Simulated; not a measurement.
# Y2ScSi6 (Y on 67 % of the Sc sites, one arrangement): spectral function in the small cell's zone

Wanted: the spectral function A(k,E) of Y2ScSi6 (Y on 67 % of the Sc sites, one arrangement) along the parent's path.

Method: DFT, PBE, plane-wave PAW, default files, scalar-relativistic.

The structure was built from a prototype and need not be the compound's stable phase.

**1. Set-up**

It takes space group Immm (No. 71, orthorhombic). The conventional cell has a = 6.545 Å, b = 8.078 Å, c = 11.336 Å, α = 90.00°, β = 90.00°, γ = 90.00°. Nearest to Y lie 12 Si at 2.97 Å. Nearest to Sc lie 12 Si at 2.97 Å. Nearest to Si lie 3 Si at 2.18 Å and 2 Sc at 2.97 Å and 4 Y at 2.97 Å. Nearest to Si lie 3 Si at 2.18 Å and 4 Y at 2.97 Å and 2 Sc at 2.97 Å. It derives from ScSi2. How the cell was made: substitutional alloy; site: Sc; solute: Y; fraction 0.6667; sites picked by the rule 'clustered', which a small cell need not show; lattice typed at the start. Farther neighbours are not listed.

Coordinates:

```cif
data_structure
_symmetry_space_group_name_H-M 'P 1'
_symmetry_Int_Tables_number 1
_cell_length_a 6.5450
_cell_length_b 7.6908
_cell_length_c 7.6908
_cell_angle_alpha 116.645
_cell_angle_beta 115.183
_cell_angle_gamma 64.817
_cell_volume 299.66
loop_
_atom_site_label
_atom_site_type_symbol
_atom_site_fract_x
_atom_site_fract_y
_atom_site_fract_z
_atom_site_occupancy
Y1 Y 0.00000 0.50000 0.50000 1
Sc2 Sc 0.00000 0.00000 0.00000 1
Y3 Y 0.33333 0.16667 0.83333 1
Y4 Y 0.33333 0.66667 0.33333 1
Sc5 Sc 0.66667 0.33333 0.66667 1
Y6 Y 0.66667 0.83333 0.16667 1
Si7 Si 0.33333 0.25000 0.25000 1
Si8 Si 0.33333 0.75000 0.75000 1
Si9 Si 0.66667 0.91667 0.58333 1
Si10 Si 0.66667 0.41667 0.08333 1
Si11 Si 0.00000 0.08333 0.41667 1
Si12 Si 0.00000 0.58333 0.91667 1
Si13 Si 0.33333 0.08333 0.41667 1
Si14 Si 0.33333 0.58333 0.91667 1
Si15 Si 0.66667 0.75000 0.75000 1
Si16 Si 0.66667 0.25000 0.25000 1
Si17 Si 0.00000 0.91667 0.58333 1
Si18 Si 0.00000 0.41667 0.08333 1
```

**2. Relaxation**

Atoms near a foreign or missing neighbour move off the ideal sites, so they are relaxed first.

File input.yaml:

```yaml
crystal:
  lattice:
    - [5.668125, 3.2724934946, 0.0]
    - [5.668125, -3.2724934946, -4.03875]
    - [-5.668125, 3.2724934946, -4.03875]
  atoms:
    - { symbol: "Y", position: [0.0, 0.5, 0.5] }
    - { symbol: Sc, position: [0.0, 0.0, 0.0] }
    - { symbol: "Y", position: [0.3333333333, 0.1666666667, 0.8333333333] }
    - { symbol: "Y", position: [0.3333333333, 0.6666666667, 0.3333333333] }
    - { symbol: Sc, position: [0.6666666667, 0.3333333333, 0.6666666667] }
    - { symbol: "Y", position: [0.6666666667, 0.8333333333, 0.1666666667] }
    - { symbol: Si, position: [0.3333333333, 0.25, 0.25] }
    - { symbol: Si, position: [0.3333333333, 0.75, 0.75] }
    - { symbol: Si, position: [0.6666666667, 0.9166666667, 0.5833333333] }
    - { symbol: Si, position: [0.6666666667, 0.4166666667, 0.0833333333] }
    - { symbol: Si, position: [0.0, 0.0833333334, 0.4166666666] }
    - { symbol: Si, position: [0.0, 0.5833333333, 0.9166666667] }
    - { symbol: Si, position: [0.3333333333, 0.0833333333, 0.4166666667] }
    - { symbol: Si, position: [0.3333333333, 0.5833333333, 0.9166666667] }
    - { symbol: Si, position: [0.6666666667, 0.75, 0.75] }
    - { symbol: Si, position: [0.6666666667, 0.25, 0.25] }
    - { symbol: Si, position: [0.0, 0.9166666667, 0.5833333333] }
    - { symbol: Si, position: [0.0, 0.4166666666, 0.0833333333] }
kpoints:
  mp_grid: { grid: [6, 6, 6] }
scf:
  occupations: { method: fermi_dirac, width: 0.05 }
  n_extra_bands: 20
hamiltonian:
  xc: pbe
  pseudopotentials: { kind: paw }
output:
  forces: true
relax:
  f_tol: 0.04
  max_steps: 40
```

The run is started by

```console
> dft run input.yaml --threads 4 --pin off --max-ram 12288MiB --backend cpu --events-out ev --progress --plain --runs-dir out
```

Numbers of over 12 decimals in the logs are rounded to 6 here.

Log:

```text
scf.n_extra_bands = 20 over 57 filled bands (N_el = 114.0): the run solves 77 bands
Engine: dft, aarch64-unknown-linux-gnu
Pseudopotentials: kind: paw
Pseudopotential: Y, paw, valence charge 11, recommended cutoff 420 eV (normal), Y.paw
Pseudopotential: Sc, paw, valence charge 11, recommended cutoff 420 eV (normal), Sc.paw
Pseudopotential: Si, paw, valence charge 4, recommended cutoff 420 eV (normal), Si.paw
Functional definition: PBE
  parameter kappa = 0.804
  parameter beta = 0.066725
  exchange = pbe_x(kappa = kappa, mu = beta*pi^2/3)
  correlation = pbe_c(beta = beta)
Crystal: 18 atoms, lattice volume = 299.658 Å³
Basis set: ecut = 420 eV, 5829 PW (Γ), exchange–correlation on 90×108×108 points (8 copies of the dense FFT grid, shifted against one another)
Bands: 77, of which v1, the nominal top of the filled ones, is band 57 counted from 1 (56 counted from 0)
Symmetry: 8 space group operations
Space group: Immm (ITA 71), of the structure as read, at distance tolerance 6.7e-5 Å
k-points: 46 of 216
Non-local potential: Y, projectors of the file, l = 0: 3, l = 1: 2, l = 2: 2, l = 3: 1
Non-local potential: Sc, projectors of the file, l = 0: 3, l = 1: 2, l = 2: 3, l = 3: 1
Non-local potential: Si, projectors of the file, l = 0: 2, l = 1: 2, l = 2: 2
PAW form: soft (Blöchl's): semilocal exchange-correlation on the pseudo side does not see the compensation charge
PAW one-centre angular grid: Y, 590 points (default); XC on 64 Gauss nodes
PAW one-centre angular grid: Sc, 590 points (default); XC on 64 Gauss nodes
PAW one-centre angular grid: Si, 110 points (default); XC on 64 Gauss nodes
Initial density: superposition of atomic densities (neutral atoms: chi_scale 0, normalization atom), corrected by the library's trained network
Initial wavefunctions: pseudopotential atomic-orbital guess
Functional: x = pbe(κ = 0.804, μ = 0.219515), c = pbe(β = 0.066725)
SCF iter   1: F=—  HF=-27301.599355 eV  |F-HF|=—  |Δ(HF+E_count)|=         —  Δρ=1.43e-3  dr2=5.99e-3  ethr=1.77e-3  ⟨swp⟩=6.9  Hψ=16952  notcnv=0  defer=66
preconditioner: auto → Kerker (q_TF=auto, 2.322 Å⁻¹)  [metal: Δε(μ)=0.004 eV  Ē_g=7.176 eV  σ=0.050 eV  W_gap=0.02  n_scr=60 (ndim 8)  ℏωp=17.4 eV  f_vac=0.000  D(μ)=9.51/eV (n_scr^D=60)]
SCF iter   2: F=—  HF=-27301.596766 eV  |F-HF|=—  |Δ(HF+E_count)|=   2.59e-3  Δρ=8.79e-4  dr2=2.29e-3  ethr=5.26e-6  ⟨swp⟩=2.0  Hψ=6503  notcnv=0  defer=154
SCF iter   3: F=—  HF=-27301.596893 eV  |F-HF|=—  |Δ(HF+E_count)|=   1.27e-4  Δρ=1.34e-4  dr2=6.16e-5  ethr=2.01e-6  ⟨swp⟩=2.0  Hψ=4123  notcnv=0  defer=154
iter 4 did not close the SCF: its close was put off for the readings that it lacked (scf_convergence_deferred on its scf_iter line)
SCF iter   4: F=-27301.596885 eV  HF=-27301.596887 eV  |F-HF|=2.02e-6  |Δ(HF+E_count)|=   6.03e-6  Δρ=5.08e-5  dr2=8.86e-6  ethr=5.40e-8  ⟨swp⟩=2.1  Hψ=4495  notcnv=0  defer=154
iter 5 did not close the SCF: its close was put off for the readings that it lacked (scf_convergence_deferred on its scf_iter line)
SCF iter   5: F=-27301.596886 eV  HF=-27301.596887 eV  |F-HF|=2.98e-7  |Δ(HF+E_count)|=   1.12e-8  Δρ=9.57e-6  dr2=4.45e-7  ethr=7.77e-9  ⟨swp⟩=2.2  Hψ=4648  notcnv=0  defer=154
SCF iter   6: F=-27301.596887 eV  HF=-27301.596887 eV  |F-HF|=3.63e-8  |Δ(HF+E_count)|=   4.87e-8  Δρ=3.18e-6  dr2=5.09e-8  ethr=3.91e-10  ⟨swp⟩=1.0  Hψ=8233  notcnv=0
SCF 1 converged in 6 iterations: F = -27301.596887 eV  dr2 = 5.09e-8
  greatest PAW one-centre occupation: 0.998 electrons in one spin orbital (limit 2), on the Sc atom at site 4 (counted from 0), in its partial waves of l = 0
relax step   1: F+E_penalty+E_count = -27301.59688662 eV  Δ(F+E_penalty+E_count) = +0.000e0 eV  max|allowed force component| = 3.502e-1 eV/Å  Δτ_max = 0.0000 Å  (6 SCF iters, dr2 threshold 4.00e-5 eV, accepted)
Initial density: handed on by an earlier stage of this run
Initial wavefunctions: those handed on with the density
iter 1 solved again at ethr=1.14e-4 eV; its pass at ethr=3.10e-3 eV (dr2=1.30e-1 eV) is discarded
SCF iter   1: F=—  HF=-27301.663505 eV  |F-HF|=—  |Δ(HF+E_count)|=         —  Δρ=3.15e-3  dr2=1.29e-1  ethr=1.14e-4  ⟨swp⟩=1.3  Hψ=11594  notcnv=0  defer=301
preconditioner: auto → Kerker (q_TF=auto, 2.322 Å⁻¹)  [metal: Δε(μ)=0.005 eV  Ē_g=7.182 eV  σ=0.050 eV  W_gap=0.02  n_scr=60 (ndim 8)  ℏωp=17.4 eV  f_vac=0.000  D(μ)=9.39/eV (n_scr^D=60)]
SCF iter   2: F=—  HF=-27301.651661 eV  |F-HF|=—  |Δ(HF+E_count)|=   1.18e-2  Δρ=1.88e-3  dr2=4.66e-2  ethr=1.13e-4  ⟨swp⟩=1.0  Hψ=3237  notcnv=0  defer=301
SCF iter   3: F=—  HF=-27301.644877 eV  |F-HF|=—  |Δ(HF+E_count)|=   6.78e-3  Δρ=2.11e-4  dr2=2.12e-4  ethr=4.09e-5  ⟨swp⟩=2.0  Hψ=4152  notcnv=0  defer=301
SCF iter   4: F=—  HF=-27301.644830 eV  |F-HF|=—  |Δ(HF+E_count)|=   4.75e-5  Δρ=5.92e-5  dr2=1.54e-5  ethr=1.86e-7  ⟨swp⟩=2.2  Hψ=5206  notcnv=0  defer=305
iter 5 did not close the SCF: its close was put off for the readings that it lacked (scf_convergence_deferred on its scf_iter line)
SCF iter   5: F=-27301.644826 eV  HF=-27301.644826 eV  |F-HF|=3.84e-7  |Δ(HF+E_count)|=   3.28e-6  Δρ=1.05e-5  dr2=6.49e-7  ethr=1.35e-8  ⟨swp⟩=2.1  Hψ=5310  notcnv=0  defer=305
SCF iter   6: F=-27301.644826 eV  HF=-27301.644826 eV  |F-HF|=1.15e-8  |Δ(HF+E_count)|=   5.29e-8  Δρ=3.07e-6  dr2=3.90e-8  ethr=5.69e-10  ⟨swp⟩=1.8  Hψ=8750  notcnv=0
SCF 2 converged in 6 iterations: F = -27301.644826 eV  dr2 = 3.90e-8
relax step   2: F+E_penalty+E_count = -27301.64482632 eV  Δ(F+E_penalty+E_count) = -4.794e-2 eV  max|allowed force component| = 1.292e-1 eV/Å  Δτ_max = 0.0897 Å  (6 SCF iters, dr2 threshold 7.66e-6 eV, accepted)
SCF iter   1: F=—  HF=-27301.659956 eV  |F-HF|=—  |Δ(HF+E_count)|=         —  Δρ=8.83e-4  dr2=1.27e-2  ethr=7.20e-5  ⟨swp⟩=3.2  Hψ=7055  notcnv=0  defer=315
preconditioner: auto → Kerker (q_TF=auto, 2.322 Å⁻¹)  [metal: Δε(μ)=0.010 eV  Ē_g=7.190 eV  σ=0.050 eV  W_gap=0.05  n_scr=60 (ndim 8)  ℏωp=17.4 eV  f_vac=0.000  D(μ)=9.40/eV (n_scr^D=60)]
SCF iter   2: F=—  HF=-27301.658567 eV  |F-HF|=—  |Δ(HF+E_count)|=   1.39e-3  Δρ=5.45e-4  dr2=4.91e-3  ethr=1.11e-5  ⟨swp⟩=1.0  Hψ=4096  notcnv=0  defer=314
SCF iter   3: F=—  HF=-27301.657681 eV  |F-HF|=—  |Δ(HF+E_count)|=   8.86e-4  Δρ=7.51e-5  dr2=2.66e-5  ethr=4.31e-6  ⟨swp⟩=2.0  Hψ=4228  notcnv=0  defer=314
SCF iter   4: F=—  HF=-27301.657629 eV  |F-HF|=—  |Δ(HF+E_count)|=   5.21e-5  Δρ=1.42e-5  dr2=1.42e-6  ethr=2.34e-8  ⟨swp⟩=2.0  Hψ=4839  notcnv=0  defer=314
iter 5 did not close the SCF: its close was put off for the readings that it lacked (scf_convergence_deferred on its scf_iter line)
SCF iter   5: F=-27301.657628 eV  HF=-27301.657628 eV  |F-HF|=8.53e-9  |Δ(HF+E_count)|=   1.58e-7  Δρ=3.84e-6  dr2=5.06e-8  ethr=1.24e-9  ⟨swp⟩=2.0  Hψ=5211  notcnv=0  defer=314
SCF iter   6: F=-27301.657628 eV  HF=-27301.657628 eV  |F-HF|=8.15e-10  |Δ(HF+E_count)|=  3.64e-11  Δρ=1.04e-6  dr2=3.28e-9  ethr=4.44e-11  ⟨swp⟩=2.1  Hψ=11869  notcnv=0
SCF 3 converged in 6 iterations: F = -27301.657628 eV  dr2 = 3.28e-9
relax step   3: F+E_penalty+E_count = -27301.65762847 eV  Δ(F+E_penalty+E_count) = -1.280e-2 eV  max|allowed force component| = 6.672e-2 eV/Å  Δτ_max = 0.0149 Å  (6 SCF iters, accepted)
SCF iter   1: F=—  HF=-27301.668556 eV  |F-HF|=—  |Δ(HF+E_count)|=         —  Δρ=1.10e-3  dr2=1.14e-2  ethr=2.68e-4  ⟨swp⟩=3.4  Hψ=7143  notcnv=0  defer=314
preconditioner: auto → Kerker (q_TF=auto, 2.322 Å⁻¹)  [metal: Δε(μ)=0.013 eV  Ē_g=7.188 eV  σ=0.050 eV  W_gap=0.07  n_scr=60 (ndim 8)  ℏωp=17.4 eV  f_vac=0.000  D(μ)=9.38/eV (n_scr^D=60)]
SCF iter   2: F=—  HF=-27301.666982 eV  |F-HF|=—  |Δ(HF+E_count)|=   1.57e-3  Δρ=6.65e-4  dr2=4.15e-3  ethr=1.00e-5  ⟨swp⟩=1.0  Hψ=4100  notcnv=0  defer=311
SCF iter   3: F=—  HF=-27301.666021 eV  |F-HF|=—  |Δ(HF+E_count)|=   9.61e-4  Δρ=1.07e-4  dr2=4.75e-5  ethr=3.64e-6  ⟨swp⟩=2.0  Hψ=4383  notcnv=0  defer=311
SCF iter   4: F=—  HF=-27301.665967 eV  |F-HF|=—  |Δ(HF+E_count)|=   5.39e-5  Δρ=2.51e-5  dr2=2.44e-6  ethr=4.16e-8  ⟨swp⟩=2.0  Hψ=4705  notcnv=0  defer=311
iter 5 did not close the SCF: its close was put off for the readings that it lacked (scf_convergence_deferred on its scf_iter line)
SCF iter   5: F=-27301.665967 eV  HF=-27301.665967 eV  |F-HF|=2.59e-9  |Δ(HF+E_count)|=   2.01e-7  Δρ=4.79e-6  dr2=6.35e-8  ethr=2.14e-9  ⟨swp⟩=2.0  Hψ=5595  notcnv=0  defer=311
SCF iter   6: F=-27301.665967 eV  HF=-27301.665967 eV  |F-HF|=1.31e-10  |Δ(HF+E_count)|=   1.27e-8  Δρ=1.12e-6  dr2=3.53e-9  ethr=5.57e-11  ⟨swp⟩=1.8  Hψ=10180  notcnv=0
SCF 4 converged in 6 iterations: F = -27301.665967 eV  dr2 = 3.53e-9
relax step   4: F+E_penalty+E_count = -27301.66596704 eV  Δ(F+E_penalty+E_count) = -8.339e-3 eV  max|allowed force component| = 9.995e-3 eV/Å  Δτ_max = 0.0245 Å  (6 SCF iters, accepted)
NSCF: frozen V_eff on 46 k-points
the band table was solved once a step of the walk had ended and its energy, with any forces and stress, was formed, with the checks that follow a solve (17196 applications of the Hamiltonian). They found nothing against the state; the energy, forces and stress were not computed again (output.eigenvalues in the input reference)
SCF converged after 6 iterations
Free energy (F): -27301.665967 eV
Harris-Foulkes:  -27301.665967 eV  (|F-HF|=1.31e-10)
Internal energy: -27301.588936 eV  (E = F + TS)
E sigma→0 (E₀):  -27301.627452 eV
Entropy (-TS):   -0.077031 eV (-4.279 meV/atom)
Fermi energy:    12.366925 eV
--- Per-component energies (eV) ---
  E_band       = -369.510143
  E_kinetic    = 2301.700837
  E_local      = -3968.637732  (includes V_loc(G=0)·N_el)
  E_nonlocal   = 685.844083
  E_hartree    = 1376.484401
  E_xc         = -1599.259463
  E_vxc        = -1662.625584  (∫ρ·V_xc dr)
  E_paw        = -19370.129589  (= ΣΔE_a)
  E_vpaw       = -478.761069  (= ΣTr[D̂ρ^β])
  E_aug_tail   = 0.000107  (compensation charges beyond the density's cutoff)
  E_ewald      = -6727.591580
  E_smearing   = -0.077031  (= −TS)
  E_closure    = 0.000000  (closes the sum)
  Σ components = -27301.665967   (vs F -27301.665967, Δ=0.00e0)
--- Forces (eV/Å), atoms counted from 1 ---
  atom   1  Y     -0.00542696     0.00939976     0.00000000
  atom   2  Sc    -0.00577071     0.00999517    -0.00000000
  atom   3  Y     -0.00000000     0.00000000    -0.00000000
  atom   4  Y     -0.00000000     0.00000000    -0.00000000
  atom   5  Sc     0.00577071    -0.00999517     0.00000000
  atom   6  Y      0.00542696    -0.00939976    -0.00000000
  atom   7  Si     0.00468791     0.00843910    -0.00520339
  atom   8  Si     0.00468791     0.00843910     0.00520339
  atom   9  Si     0.00409576     0.00236469    -0.00239029
  atom  10  Si     0.00409576     0.00236469     0.00239029
  atom  11  Si     0.00965243    -0.00015970     0.00520339
  atom  12  Si     0.00965243    -0.00015970    -0.00520339
  atom  13  Si    -0.00468791    -0.00843910     0.00520339
  atom  14  Si    -0.00468791    -0.00843910    -0.00520339
  atom  15  Si    -0.00965243     0.00015970     0.00520339
  atom  16  Si    -0.00965243     0.00015970    -0.00520339
  atom  17  Si    -0.00409576    -0.00236469    -0.00239029
  atom  18  Si    -0.00409576    -0.00236469     0.00239029
  max |Σ_I F_I| component: 1.39e-17 eV/Å
--- Band table (eV; the first three rows and the last of 46) ---
  k-point 0: bands = [... 53 lower, 10.6119, 12.0208, 12.7504, 12.9476, 13.0145, 13.1016, 13.1352, 13.2054, ... 16 higher]
  k-point 1: bands = [... 53 lower, 11.0093, 11.9943, 12.8010, 12.8350, 12.9319, 12.9437, 13.0478, 13.1429, ... 16 higher]
  k-point 2: bands = [... 53 lower, 11.5147, 12.1185, 12.1785, 12.4846, 12.8890, 12.9016, 13.0244, 13.0782, ... 16 higher]
  k-point 45: bands = [... 53 lower, 10.8472, 12.0559, 12.1334, 12.4075, 12.5651, 12.6894, 12.7109, 13.1727, ... 16 higher]
--- Relaxed structure (4 steps of the walk, 4 accepted, 0 SCFs on fresh bases) ---
  F+E_penalty+E_count = -27301.66596704 eV   max|allowed force component| = 9.995e-3 eV/Å
  atoms:
    - { symbol: Y, position: [-0.00147688, 0.501477, 0.498523] }
    - { symbol: Sc, position: [0.000932533, -0.000932533, 0.000932533] }
    - { symbol: Y, position: [0.333333, 0.166667, 0.833333] }
    - { symbol: Y, position: [0.333333, 0.666667, 0.333333] }
    - { symbol: Sc, position: [0.665734, 0.334266, 0.665734] }
    - { symbol: Y, position: [0.668144, 0.831856, 0.168144] }
    - { symbol: Si, position: [0.333219, 0.251673, 0.252208] }
    - { symbol: Si, position: [0.333219, 0.747792, 0.748327] }
    - { symbol: Si, position: [0.667440, 0.928249, 0.594915] }
    - { symbol: Si, position: [0.667440, 0.405085, 0.071751] }
    - { symbol: Si, position: [-0.000649042, 0.081660, 0.414459] }
    - { symbol: Si, position: [-0.000649042, 0.585541, 0.918340] }
    - { symbol: Si, position: [0.333448, 0.081660, 0.414459] }
    - { symbol: Si, position: [0.333448, 0.585541, 0.918340] }
    - { symbol: Si, position: [0.667316, 0.747792, 0.748327] }
    - { symbol: Si, position: [0.667316, 0.251673, 0.252208] }
    - { symbol: Si, position: [-0.000772907, 0.928249, 0.594915] }
    - { symbol: Si, position: [-0.000772907, 0.405085, 0.071751] }
```

The job ended after 76 s (4 threads of Arm Neoverse V1, shared host; peak memory 1.4 GiB).

Step by step:

```csv
step,energy less that of the first step (eV),largest force component (eV/Å)
1,0.0000,0.3502
2,-0.0479,0.1292
3,-0.0607,0.0667
4,-0.0691,0.0100
```

The run keeps the 8 symmetry operations that it works with, so distortions that break them were not tested.

The atoms that moved most (Å):

```csv
atom,dx,dy,dz,length
Si17,-0.004,-0.003,-0.094,0.094
Si9,0.004,0.003,-0.094,0.094
Si10,0.004,0.003,0.094,0.094
Si18,-0.004,-0.003,0.094,0.094
Y1,0.008,-0.014,0.000,0.017
Y6,-0.008,0.014,0.000,0.017
Si14,0.004,-0.001,-0.016,0.016
Si13,0.004,-0.001,0.016,0.016
```

Numbers from this step:

| Item | Value |
| --- | --- |
| free energy | -27301.6660 eV |
| energy at zero smearing | -27301.6275 eV |
| smearing term TS | 0.07703 eV |
| Fermi energy | 12.37 eV |
| symmetry operations | 8 |

The relaxation ends 3.8 meV an atom lower, with a largest force component of 0.0100 eV/Å.

[end of part 1 of 4]

[Logs are printed without paths, hosts, clocks, repeated set-up lines and the standing remarks that a program may print on its own settings, such as how far it seeks lower states.]

[Hosts, paths, dates, database ids (printed as entryN), source tags and the programs' standing remarks are cut or masked in the printed files.]

[Maps of the electrostatic potential energy from the program leave out the sawtooth potential of an applied field or a dipole correction, so their vacuum need not be flat; work functions include it.]
